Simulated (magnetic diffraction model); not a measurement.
# Which magnetic order? V2NiS3

Space group P-3m1 (no. 164), a = 3.9050 Å, c = 9.3950 Å.

| site | atom | x | y | z |
| --- | --- | --- | --- | --- |
| 1a | Ni | 0 | 0 | 0 |
| 2d | V | 2/3 | 1/3 | 0.3272 |
| 1b | S | 0 | 0 | 1/2 |
| 2d | S | 2/3 | 1/3 | 0.8432 |

The compound is invented for this exercise: a known structure type with other elements, its cell scaled to their sizes and not relaxed.

Only Ni and V are taken to order (form factors of Ni2+ and V2+); orders and moment sizes are assumed, and not adapted to the symmetry. Radiation: neutrons of λ = 2.0775 Å, 5° to 90°; isotropic B of 0.27 Å² (Ni), 0.2 Å² (V) and 0.22 Å² (S). The intensities are simulated: I ∝ L Σ (|F_N|² + |F_M⊥|²) for unpolarised neutrons, with F_M = 2.695 fm/μB × Σ f(s) S exp(2πi Q·r) exp(−B s²) at Q = H ± k (one set where k and −k are equivalent), only the part normal to Q counting and L = 1/(sin²θ cos θ). For collinear order S is the moment m, which repeats by lattice and centring translations R with the sign exp(−2πi k·R). Form factors are spin-only for 3d ions and dipole or tabulated for f ions, scattering lengths are Sears's of 1992, and absorption is left out. A label names one of the reflections at its angle. The strongest nuclear line in the range is 100, and lines under 0.2 are left out.

Above the ordering temperature:

```tsv
2θ (°)	index	I
12.70	(0 0 1)	100.0
25.55	(0 0 2)	27.3
35.78	(1 0 0)	38.2
38.11	(0 1 1)	32.5
44.48	(1 0 2)	96.1
52.50	(0 0 4)	5.0
53.75	(1 0 3)	37.0
64.28	(1 1 0)	40.1
65.16	(1 0 4)	56.1
65.83	(1 1 1)	28.4
67.12	(0 0 5)	3.2
70.36	(1 1 2)	27.8
75.80	(2 0 0)	11.1
77.24	(2 0 1)	10.4
77.65	(1 1 3)	0.2
78.46	(1 0 5)	13.4
81.52	(2 0 2)	38.2
83.12	(0 0 6)	9.2
87.55	(1 1 4)	14.8
88.56	(2 0 3)	18.7
```

Below it (cell unchanged):

| 2θ (°) | I |
| --- | --- |
| 12.70 | 100.5 |
| 25.55 | 27.5 |
| 35.78 | 39.0 |
| 38.11 | 76.4 |
| 38.74 | 2.5 |
| 44.48 | 117.2 |
| 52.50 | 5.0 |
| 53.75 | 37.2 |
| 64.28 | 48.1 |
| 65.16 | 59.4 |
| 65.83 | 28.4 |
| 67.12 | 3.2 |
| 70.36 | 27.8 |
| 75.80 | 11.1 |
| 77.24 | 14.1 |
| 77.65 | 5.9 |
| 78.46 | 14.7 |
| 81.52 | 40.9 |
| 83.12 | 9.3 |
| 87.55 | 14.8 |
| 88.56 | 18.7 |

**Question.** Find the propagation vector, then choose among these models:
A. collinear moments along [101], 1.54 μB on Ni and 2.56 μB on V; signs + at (0, 0, 0), + at (2/3, 1/3, 0.3272), + at (1/3, 2/3, 0.6728)
B. collinear moments along [101], 1.54 μB on Ni and 2.56 μB on V; signs + at (0, 0, 0), − at (2/3, 1/3, 0.3272), − at (1/3, 2/3, 0.6728)
C. collinear moments along [001], 1.54 μB on Ni and 2.56 μB on V; signs + at (0, 0, 0), − at (2/3, 1/3, 0.3272), − at (1/3, 2/3, 0.6728)
D. collinear moments along [001], 1.54 μB on Ni and 2.56 μB on V; signs + at (0, 0, 0), + at (2/3, 1/3, 0.3272), + at (1/3, 2/3, 0.6728)

No line moves, and magnetic intensity falls on nuclear lines such as the one at 38.11°, so the magnetic cell equals the chemical primitive cell: k = 0.

Magnetic intensity, observed (below minus above) and for each model:

| 2θ (°) | index | observed | A | B | C | D |
| --- | --- | --- | --- | --- | --- | --- |
| 12.70 | (0 0 1) | 0.6 | 0.6 | 12.8 | <0.2 | <0.2 |
| 35.78 | (1 0 0) | 0.8 | 0.8 | 22.6 | 24.4 | 0.8 |
| 38.11 | (1 0 1) | 43.9 | 43.9 | 28.5 | 30.1 | 46.5 |
| 44.48 | (1 0 2) | 21.1 | 21.1 | 11.7 | 11.7 | 21.0 |
| 53.75 | (1 0 3) | 0.2 | 0.2 | 7.0 | 6.4 | 0.2 |
| 64.28 | (1 1 0) | 8.0 | 8.0 | 1.3 | 1.4 | 8.6 |
| 65.83 | (1 1 1) | <0.2 | <0.2 | 5.5 | 5.9 | <0.2 |
| 77.65 | (1 1 3) | 5.7 | 5.7 | 0.7 | 0.7 | 5.7 |

Model A matches.

The structure used: k = (0 0 0), collinear moments along [101], 1.54 μB on Ni and 2.56 μB on V; signs + at (0, 0, 0), + at (2/3, 1/3, 0.3272), + at (1/3, 2/3, 0.6728).

[Logs are printed without paths, hosts, clocks, repeated set-up lines and the standing remarks that a program may print on its own settings, such as how far it seeks lower states.]
